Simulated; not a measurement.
# Scatterers in a linear Pt chain

Wanted: T(E), conductance and thermopower of the chain with each of a few defects.

Calculated with an electronic-structure code; DFT PBE, plane waves, PAW; relaxation of a chain's period, in the first sound run; inputs show where later runs differ.

## 1. The structure

The cell holds 1 atom: 1 Pt. Cell: a = 7.500 Å, b = 7.500 Å, c = 2.530 Å, α = 90.0°, β = 90.0°, γ = 90.0°. Vacuum lies along a and b. The structure's axis is c.

Structure file:

```cif
data_structure
_symmetry_space_group_name_H-M 'P 1'
_symmetry_Int_Tables_number 1
_cell_length_a 7.5000
_cell_length_b 7.5000
_cell_length_c 2.5296
_cell_angle_alpha 90.000
_cell_angle_beta 90.000
_cell_angle_gamma 90.000
_cell_volume 142.29
loop_
_atom_site_label
_atom_site_type_symbol
_atom_site_fract_x
_atom_site_fract_y
_atom_site_fract_z
_atom_site_occupancy
Pt1 Pt 0.50000 0.50000 0.00000 1
```

## 2. Relaxation of atoms and period

Band widths follow the bond lengths, so the chain is relaxed first. The atoms and the third cell vector are free; the box across stays fixed as vacuum. Moments are seeded so that a magnetic state can form if it lies lower. A Fermi-Dirac smearing is set since the result may be a metal. The pressure printed is a third of the stress's trace over the whole box, vacuum included; only the stress along the axis is relaxed.

Contents of input.yaml:

```yaml
crystal:
  lattice:
    - [7.5, 0.0, 0.0]
    - [0.0, 7.5, 0.0]
    - [0.0, 0.0, 2.5296]
  atoms:
    - { symbol: Pt, position: [0.5, 0.5, 0.0], spin: 0.6 }
magnetization:
  spin_polarized: true
kpoints:
  mp_grid: { grid: [1, 1, 32] }
scf:
  occupations: { method: fermi_dirac, width: 0.05 }
hamiltonian:
  xc: pbe
relax:
  cell: { fix: [a, b, alpha, beta, gamma] }
  max_steps: 60
```

Started as:

```bash
$ dft run input.yaml --threads 4 --pin off --max-ram 8192MiB --backend cpu --events-out ev --progress --plain --runs-dir out
```

Numbers of over 12 decimals in the logs are rounded to 6 here.

Log:

```text
Engine: dft, aarch64-unknown-linux-gnu
Pseudopotentials: kind: paw
Pseudopotential: Pt, paw, valence charge 18, recommended cutoff 420 eV (normal), Pt.paw
Functional definition: PBE
  parameter kappa = 0.804
  parameter beta = 0.066725
  exchange = pbe_x(kappa = kappa, mu = beta*pi^2/3)
  correlation = pbe_c(beta = beta)
Crystal: 1 atoms, lattice volume = 142.290 Å³
Basis set: ecut = 420 eV, 2777 PW (Γ), exchange–correlation on 108×108×36 points (8 copies of the dense FFT grid, shifted against one another)
Bands: 14, of which v1, the nominal top of the filled ones, is band 9 counted from 1 (8 counted from 0)
Symmetry: 16 space group operations
Space group: P4/mmm (ITA 123), of the structure as read, at distance tolerance 5.2e-5 Å
Magnetic group: BNS 123.339 (UNI 999), of the structure as read, at distance tolerance 5.2e-5 Å
k-points: 17 of 32
Non-local potential: Pt, projectors of the file, l = 0: 3, l = 1: 2, l = 2: 2, l = 3: 1
PAW form: soft (Blöchl's): semilocal exchange-correlation on the pseudo side does not see the compensation charge
PAW one-centre angular grid: Pt, 590 points (default); XC on 64 Gauss nodes
Initial density: superposition of atomic densities (neutral atoms: chi_scale 0, normalization atom)
Starting moments: Σ|m| = 0.6 μB on 1 of 1 site
Initial wavefunctions: pseudopotential atomic-orbital guess
Functional: x = pbe(κ = 0.804, μ = 0.219515), c = pbe(β = 0.066725)
iter 1 solved again at ethr=2.84e-3 eV; its pass at ethr=3.10e-3 eV (dr2=5.10e-1 eV) is discarded
SCF iter   1: F=—  HF=-12520.005916 eV  |F-HF|=—  |Δ(HF+E_count)|=         —  Δρ=1.17e-2 (↑1.13e-2 ↓1.17e-2)  dr2=5.11e-1  dr2_m=6.74e-3  M=0.564 μB ∫|m|=0.564 μB  β_m=0.30  ethr=2.84e-3  ⟨swp⟩=1.0  Hψ=3062  notcnv=0
Mixer restart at iter 1: flushing history
preconditioner: auto → LDOS  [metal: Δε(μ)=0.104 eV  Ē_g=7.377 eV  σ=0.050 eV  W_gap=0.46  n_scr=20 (ndim 8)  ℏωp=9.8 eV  f_vac=0.709  D(μ)=3.51/eV (n_scr^D=20)]
spin=Collinear: LDOS preconditioning applied to the charge; magnetization (m = ρ↑ − ρ↓) channel mixes plain (no charge-response kernel on spin).
SCF iter   2: F=—  HF=-12520.052017 eV  |F-HF|=—  |Δ(HF+E_count)|=   4.61e-2  Δρ=7.44e-3 (↑6.92e-3 ↓7.44e-3)  dr2=1.62e-1  dr2_m=4.71e-3  M=0.541 μB ∫|m|=0.542 μB  β_m=0.50  ethr=2.84e-3  ⟨swp⟩=2.1  Hψ=628  notcnv=0
SCF iter   3: F=—  HF=-12520.189926 eV  |F-HF|=—  |Δ(HF+E_count)|=         —  Δρ=5.05e-3 (↑4.55e-3 ↓5.05e-3)  dr2=8.17e-3  dr2_m=2.39e-2  M=0.285 μB ∫|m|=0.285 μB  β_m=0.50  ethr=9.01e-4  ⟨swp⟩=2.2  Hψ=970  notcnv=0
Mixer restart at iter 3: flushing history
SCF iter   4: F=—  HF=-12520.203514 eV  |F-HF|=—  |Δ(HF+E_count)|=   1.36e-2  Δρ=3.54e-3 (↑3.54e-3 ↓3.32e-3)  dr2=2.19e-3  dr2_m=1.35e-2  M=0.219 μB ∫|m|=0.219 μB  β_m=0.70  ethr=4.54e-5  ⟨swp⟩=2.8  Hψ=936  notcnv=0  defer=7
SCF iter   5: F=—  HF=-12520.213314 eV  |F-HF|=—  |Δ(HF+E_count)|=   9.80e-3  Δρ=1.09e-3 (↑6.78e-4 ↓1.09e-3)  dr2=6.82e-4  dr2_m=8.23e-4  M=0.088 μB ∫|m|=0.088 μB  β_m=0.75  ethr=1.22e-5  ⟨swp⟩=2.0  Hψ=943  notcnv=0  defer=8
SCF iter   6: F=—  HF=-12520.213350 eV  |F-HF|=—  |Δ(HF+E_count)|=   3.67e-5  Δρ=5.56e-4 (↑3.57e-4 ↓5.56e-4)  dr2=3.39e-5  dr2_m=2.53e-4  M=0.048 μB ∫|m|=0.048 μB  β_m=0.88  ethr=3.79e-6  ⟨swp⟩=2.1  Hψ=830  notcnv=0  defer=10
SCF iter   7: F=—  HF=-12520.213654 eV  |F-HF|=—  |Δ(HF+E_count)|=   3.04e-4  Δρ=1.55e-4 (↑1.05e-4 ↓1.55e-4)  dr2=1.95e-5  dr2_m=1.59e-5  M=0.012 μB ∫|m|=0.012 μB  β_m=0.87  ethr=1.89e-7  ⟨swp⟩=2.0  Hψ=865  notcnv=0  defer=10
SCF iter   8: F=—  HF=-12520.213621 eV  |F-HF|=—  |Δ(HF+E_count)|=   3.32e-5  Δρ=3.61e-5 (↑2.57e-5 ↓3.61e-5)  dr2=1.06e-6  dr2_m=8.58e-7  M=0.003 μB ∫|m|=0.003 μB  β_m=0.94  ethr=1.08e-7  ⟨swp⟩=2.0  Hψ=695  notcnv=0  defer=10
SCF iter   9: F=—  HF=-12520.213625 eV  |F-HF|=—  |Δ(HF+E_count)|=   4.54e-6  Δρ=1.50e-5 (↑7.51e-6 ↓1.50e-5)  dr2=1.43e-7  dr2_m=9.75e-8  M=0.001 μB ∫|m|=0.001 μB  β_m=0.91  ethr=5.86e-9  ⟨swp⟩=2.0  Hψ=752  notcnv=0  defer=10
SCF iter  10: F=—  HF=-12520.213626 eV  |F-HF|=—  |Δ(HF+E_count)|=   1.77e-7  Δρ=3.03e-6 (↑3.03e-6 ↓2.19e-6)  dr2=3.77e-9  dr2_m=6.88e-9  M=0.000 μB ∫|m|=0.000 μB  β_m=0.96  ethr=7.96e-10  ⟨swp⟩=2.1  Hψ=748  notcnv=0  defer=10
SCF iter  11: F=—  HF=-12520.213626 eV  |F-HF|=—  |Δ(HF+E_count)|=   1.20e-8  Δρ=3.99e-7 (↑3.99e-7 ↓3.68e-7)  dr2=2.04e-10  dr2_m=1.71e-10  M=0.000 μB ∫|m|=0.000 μB  β_m=0.98  ethr=2.10e-11  ⟨swp⟩=2.0  Hψ=788  notcnv=0  defer=10
SCF iter  12: F=-12520.213626 eV  HF=-12520.213626 eV  |F-HF|=1.82e-12  |Δ(HF+E_count)|=  2.20e-10  Δρ=9.66e-8 (↑5.91e-8 ↓9.66e-8)  dr2=7.44e-12  dr2_m=4.02e-12  M=-0.000 μB ∫|m|=0.000 μB  ethr=1.13e-12  ⟨swp⟩=1.0  Hψ=1378  notcnv=0
WARN: the starting moments were not kept: the SCF closed with an absolute magnetisation of 2.9e-6 μB, where they sum to 0.6 μB in size (1 site). That is at most 0.1 of that sum. Measured as dr2_m measures the in/out step, that magnetisation stands 3.3e-12 eV from none, at or under the dr2_threshold of 1.0e-7 eV: it is no larger than a step whose dr2_m would equal this threshold. The system may hold no moment; this SC [...]
SCF 1 converged in 12 iterations: F = -12520.213626 eV  dr2 = 7.44e-12
  greatest PAW one-centre occupation: 1.000 electrons in one spin orbital (limit 2), on the Pt atom at site 0 (counted from 0), in its partial waves of l = 0
relax step   1: F+E_penalty+E_count = -12520.21362560 eV  Δ(F+E_penalty+E_count) = +0.000e0 eV  max|allowed force component| = 0.000e0 eV/Å  Δτ_max = 0.0000 Å  P = -1.938 GPa  Ω = 142.290 Å³  fix = [a, b, alpha, beta, gamma]  reactions: a -0.103, b -0.103 GPa  (12 SCF iters, dr2 threshold 1.00e-7 eV, accepted)
Crystal: 1 atoms, lattice volume = 135.353 Å³
Basis set: ecut = 420 eV, 2625 PW (Γ), exchange–correlation on 108×108×36 points (8 copies of the dense FFT grid, shifted against one another)
Initial density: handed on by an earlier stage of this run
Starting moments: Σ|m| = 0.6 μB on 1 of 1 site; this step starts from the density that it was given
Initial wavefunctions: those handed on with the density
iter 1 solved again at ethr=2.70e-5 eV; its pass at ethr=3.10e-3 eV (dr2=4.86e-3 eV) is discarded
SCF iter   1: F=—  HF=-12520.399094 eV  |F-HF|=—  |Δ(HF+E_count)|=         —  Δρ=1.53e-3 (↑1.53e-3 ↓1.12e-3)  dr2=4.72e-3  dr2_m=1.10e-4  M=0.021 μB ∫|m|=0.021 μB  β_m=0.65  ethr=2.70e-5  ⟨swp⟩=1.6  Hψ=3393  notcnv=0
preconditioner: auto → LDOS  [metal: Δε(μ)=0.053 eV  Ē_g=7.984 eV  σ=0.050 eV  W_gap=0.24  n_scr=8 (ndim 8)  ℏωp=10.1 eV  f_vac=0.710  D(μ)=1.68/eV (n_scr^D=8)]
[...]
iter 6 did not close the SCF: its close was put off for a magnetic moment that had not settled (scf_convergence_deferred on its scf_iter line)
SCF iter   6: F=-12520.409228 eV  HF=-12520.409228 eV  |F-HF|=6.71e-9  |Δ(HF+E_count)|=   4.08e-8  Δρ=1.72e-6 (↑1.72e-6 ↓1.29e-6)  dr2=1.00e-9  dr2_m=2.29e-9  M=0.000 μB ∫|m|=0.000 μB  β_m=0.90  ethr=5.56e-10  ⟨swp⟩=2.1  Hψ=1579  notcnv=0
iter 7 did not close the SCF: its close was put off for a magnetic moment that had not settled (scf_convergence_deferred on its scf_iter line)
SCF iter   7: F=-12520.409228 eV  HF=-12520.409228 eV  |F-HF|=3.46e-11  |Δ(HF+E_count)|=   8.11e-9  Δρ=1.98e-7 (↑1.68e-7 ↓1.98e-7)  dr2=2.00e-11  dr2_m=2.86e-11  M=0.000 μB ∫|m|=0.000 μB  β_m=0.95  ethr=5.58e-12  ⟨swp⟩=1.0  Hψ=1411  notcnv=0
SCF iter   8: F=-12520.409228 eV  HF=-12520.409228 eV  |F-HF|=5.46e-12  |Δ(HF+E_count)|=  4.73e-11  Δρ=3.96e-8 (↑3.96e-8 ↓1.89e-8)  dr2=1.30e-12  dr2_m=6.59e-13  M=0.000 μB ∫|m|=0.000 μB  ethr=1.00e-12  ⟨swp⟩=1.0  Hψ=1108  notcnv=0
the starting moments were not kept: the SCF closed with an absolute magnetisation of 1.3e-6 μB, where they sum to 0.6 μB in size (1 site). That is at most 0.1 of that sum. Measured as dr2_m measures the in/out step, that magnetisation stands 7.5e-13 eV from none, at or under the dr2_threshold of 1.0e-7 eV: it is no larger than a step whose dr2_m would equal this threshold.
SCF 3 converged in 8 iterations: F = -12520.409228 eV  dr2 = 1.30e-12
relax step   3: F+E_penalty+E_count = -12520.40922775 eV  Δ(F+E_penalty+E_count) = -1.225e-2 eV  max|allowed force component| = 0.000e0 eV/Å  Δτ_max = 0.0000 Å  P = +0.614 GPa  Ω = 130.138 Å³  energy of the carried Pulay correction = +1.420e-3 eV  fix = [a, b, alpha, beta, gamma]  reactions: a -0.103, b -0.103 GPa  (8 SCF iters, dr2 threshold 1.00e-7 eV, accepted)
[...]
relax step   4: F+E_penalty+E_count = -12520.42194182 eV  Δ(F+E_penalty+E_count) = -1.271e-2 eV  max|allowed force component| = 0.000e0 eV/Å  Δτ_max = 0.0000 Å  P = -0.081 GPa  Ω = 132.273 Å³  energy of the carried Pulay correction = +1.169e-3 eV  fix = [a, b, alpha, beta, gamma]  reactions: a -0.104, b -0.104 GPa  (7 SCF iters, dr2 threshold 1.00e-7 eV, accepted)
Basis set: ecut = 420 eV, 2583 PW (Γ), exchange–correlation on 108×108×32 points (8 copies of the dense FFT grid, shifted against one another)
Initial wavefunctions: pseudopotential atomic-orbital guess (no wavefunctions were taken with the density)
iter 1 solved again at ethr=3.65e-7 eV; its pass at ethr=3.10e-3 eV (dr2=6.57e-5 eV) is discarded
SCF iter   1: F=—  HF=-12520.420653 eV  |F-HF|=—  |Δ(HF+E_count)|=         —  Δρ=7.94e-5 (↑7.94e-5 ↓7.94e-5)  dr2=6.37e-6  dr2_m=1.66e-11  M=-0.000 μB ∫|m|=0.000 μB  β_m=0.65  ethr=3.65e-7  ⟨swp⟩=3.2  Hψ=3826  notcnv=0
preconditioner: auto → LDOS  [metal: Δε(μ)=0.084 eV  Ē_g=8.251 eV  σ=0.050 eV  W_gap=0.37  n_scr=8 (ndim 8)  ℏωp=10.2 eV  f_vac=0.711  D(μ)=1.55/eV (n_scr^D=8)]
spin=Collinear: LDOS preconditioning applied to the charge; magnetization (m = ρ↑ − ρ↓) channel mixes plain (no charge-response kernel on spin).
SCF iter   2: F=—  HF=-12520.420658 eV  |F-HF|=—  |Δ(HF+E_count)|=   5.02e-6  Δρ=2.55e-5 (↑2.55e-5 ↓2.55e-5)  dr2=4.89e-7  dr2_m=3.78e-12  M=-0.000 μB ∫|m|=0.000 μB  β_m=0.57  ethr=3.54e-8  ⟨swp⟩=2.2  Hψ=775  notcnv=0
SCF iter   3: F=—  HF=-12520.420659 eV  |F-HF|=—  |Δ(HF+E_count)|=   6.06e-7  Δρ=6.44e-6 (↑6.44e-6 ↓6.43e-6)  dr2=4.00e-8  dr2_m=8.86e-13  M=-0.000 μB ∫|m|=0.000 μB  β_m=0.73  ethr=2.72e-9  ⟨swp⟩=2.3  Hψ=690  notcnv=0
SCF iter   4: F=—  HF=-12520.420659 eV  |F-HF|=—  |Δ(HF+E_count)|=   1.24e-7  Δρ=9.43e-7 (↑9.42e-7 ↓9.43e-7)  dr2=2.40e-9  dr2_m=1.07e-13  M=-0.000 μB ∫|m|=0.000 μB  β_m=0.69  ethr=2.22e-10  ⟨swp⟩=2.1  Hψ=660  notcnv=0
SCF iter   5: F=—  HF=-12520.420659 eV  |F-HF|=—  |Δ(HF+E_count)|=   5.64e-9  Δρ=2.45e-7 (↑2.38e-7 ↓2.45e-7)  dr2=1.65e-10  dr2_m=3.50e-14  M=-0.000 μB ∫|m|=0.000 μB  β_m=0.67  ethr=1.33e-11  ⟨swp⟩=2.6  Hψ=794  notcnv=0
SCF iter   6: F=—  HF=-12520.420659 eV  |F-HF|=—  |Δ(HF+E_count)|=   4.86e-8  Δρ=3.34e-8 (↑3.20e-8 ↓3.34e-8)  dr2=1.19e-12  dr2_m=6.02e-15  M=-0.000 μB ∫|m|=0.000 μB  β_m=0.72  ethr=1.00e-12  ⟨swp⟩=2.3  Hψ=752  notcnv=0
SCF iter   7: F=-12520.420659 eV  HF=-12520.420659 eV  |F-HF|=1.82e-12  |Δ(HF+E_count)|=  1.82e-12  Δρ=7.46e-9 (↑7.46e-9 ↓6.78e-9)  dr2=1.30e-13  dr2_m=5.31e-16  M=-0.000 μB ∫|m|=0.000 μB  ethr=1.00e-12  ⟨swp⟩=3.8  Hψ=1808  notcnv=0
the starting moments were not kept: the SCF closed with an absolute magnetisation of 3.7e-8 μB, where they sum to 0.6 μB in size (1 site). That is at most 0.1 of that sum. Measured as dr2_m measures the in/out step, that magnetisation stands 6.4e-16 eV from none, at or under the dr2_threshold of 1.0e-11 eV: it is no larger than a step whose dr2_m would equal this threshold.
SCF 5 converged in 7 iterations: F = -12520.420659 eV  dr2 = 1.30e-13
relax step   5: F+E_penalty+E_count = -12520.42065865 eV  Δ(F+E_penalty+E_count) = +1.283e-3 eV  max|allowed force component| = 0.000e0 eV/Å  Δτ_max = 0.0000 Å  P = -0.081 GPa  Ω = 132.273 Å³  fix = [a, b, alpha, beta, gamma]  reactions: a -0.102, b -0.102 GPa  stress off target by 3.75e-2 GPa on what of the cell is left free  SCF on the basis re-selected at this cell (its energy is not comparable with the rows above)  (7 SCF iters)
basis re-selected at this cell: Δ(F+E_penalty+E_count) = +1.283e-3 eV, ΔP = +0.001 GPa vs the last step (what re-selecting the basis moved, of the pressure what is left beyond the Pulay correction that the steps carried, after the strain that the cell walked since its last selection, with what the two solves' SCF thresholds leave and, on support functions, any second-order correction that the steps lacked; it is no measure of the basis error at this ecutwfc). The dense FFT grid was sized anew with the basis: this SCF ran on 54×54×16 points, the steps before it on 54×54×18, so part of this shift can come from that change (see relax.cell in the input reference). [rest of the remark cut]
SCF converged after 7 iterations
Magnetization: -0.0000 μB (9.0000 up, 9.0000 down)
Absolute magnetization: 0.0000 μB (∫|ρ↑−ρ↓|, with the PAW one-centre terms)
Spin contamination: 0.0000 ħ² per cell (⟨S²⟩ above its minimum at these occupations)
Per-site moments (μB) at R_I (Å): [(-2.701743260062344e-8, 0.970000)]
Free energy (F): -12520.420659 eV
Harris-Foulkes:  -12520.420659 eV  (|F-HF|=1.82e-12)
Internal energy: -12520.408357 eV  (E = F + TS)
E sigma→0 (E₀):  -12520.414508 eV
Entropy (-TS):   -0.012301 eV (-12.301 meV/atom)
Fermi energy:    -2.799117 eV
--- Per-component energies (eV) ---
  E_band       = -575.901414
  E_kinetic    = 636.562105
  E_local      = -5406.788342  (includes V_loc(G=0)·N_el)
  E_nonlocal   = 201.842073
  E_hartree    = 2291.274949
  E_xc         = -259.005856
  E_vxc        = -298.766165  (∫ρ·V_xc dr)
  E_paw        = -9455.307257  (= ΣΔE_a)
  E_vpaw       = -291.301165  (= ΣTr[D̂ρ^β])
  E_aug_tail   = 0.000199  (compensation charges beyond the density's cutoff)
  E_ewald      = -528.986228
  E_smearing   = -0.012301  (= −TS)
  E_closure    = 0.000000  (closes the sum)
  Σ components = -12520.420659   (vs F -12520.420659, Δ=0.00e0)
--- Forces (eV/Å), atoms counted from 1 ---
  atom   1  Pt     0.00000000     0.00000000     0.00000000
  max |Σ_I F_I| component: 2.02e-28 eV/Å
--- Stress (GPa, compression-positive) ---
       -0.102381       0.000000       0.000000
        0.000000      -0.102381       0.000000
        0.000000       0.000000      -0.037548
  P = ⅓ Tr σ = -0.0808 GPa (-0.808 kbar)
--- Relaxed structure (4 steps of the walk, 4 accepted, 1 SCFs on fresh bases) ---
  F+E_penalty+E_count = -12520.42065865 eV   max|allowed force component| = 0.000e0 eV/Å   (the final SCF, on the basis selected at the relaxed cell)
  cell:  # Å, volume = 132.2728 Å³
    - [7.5, 0.0, 0.0]
    - [0.0, 7.5, 0.0]
    - [0.0, 0.0, 2.351516]
  atoms:
    - { symbol: Pt, position: [0.5, 0.5, 0.0] }
```

Run time: 6.8 s. Hardware: 4 threads of Arm Neoverse V1, shared host; peak memory 0.41 GiB.

Relaxation path:

```
step  energy less that of the first step (eV)  largest force component (eV/Å)  pressure (GPa)  volume (Å³)
   1                                   0.0000                          0.0000           -1.94       142.29
   2                                  -0.1833                          0.0000           -0.87       135.35
   3                                  -0.1956                          0.0000            0.61       130.14
   4                                  -0.2083                          0.0000           -0.08       132.27
  5*                                  -0.2070                          0.0000           -0.08       132.27
```

Relaxation steps marked * repeat the geometry before them on a plane-wave basis chosen anew for their cell, so energy and pressure can jump there.

```
cell as run  before  after  change
      c (Å)   2.530  2.352  -7.0 %
```

Final coordinates:

```cif
data_structure
_symmetry_space_group_name_H-M 'P 1'
_symmetry_Int_Tables_number 1
_cell_length_a 7.5000
_cell_length_b 7.5000
_cell_length_c 2.3515
_cell_angle_alpha 90.000
_cell_angle_beta 90.000
_cell_angle_gamma 90.000
_cell_volume 132.27
loop_
_atom_site_label
_atom_site_type_symbol
_atom_site_fract_x
_atom_site_fract_y
_atom_site_fract_z
_atom_site_occupancy
Pt1 Pt 0.50000 0.50000 0.00000 1
```

This step gave:

- energy at zero smearing: -12520.4145 eV
- cell length along the wire: 2.352 Å

The cell's length comes to 2.352 Å with no moment.

(Continued in part 2 of 5.)

[Logs are printed without paths, hosts, clocks, repeated set-up lines and the standing remarks that a program may print on its own settings, such as how far it seeks lower states.]

[Hosts, paths, dates, database ids (printed as entryN), source tags and the programs' standing remarks are cut or masked in the printed files.]
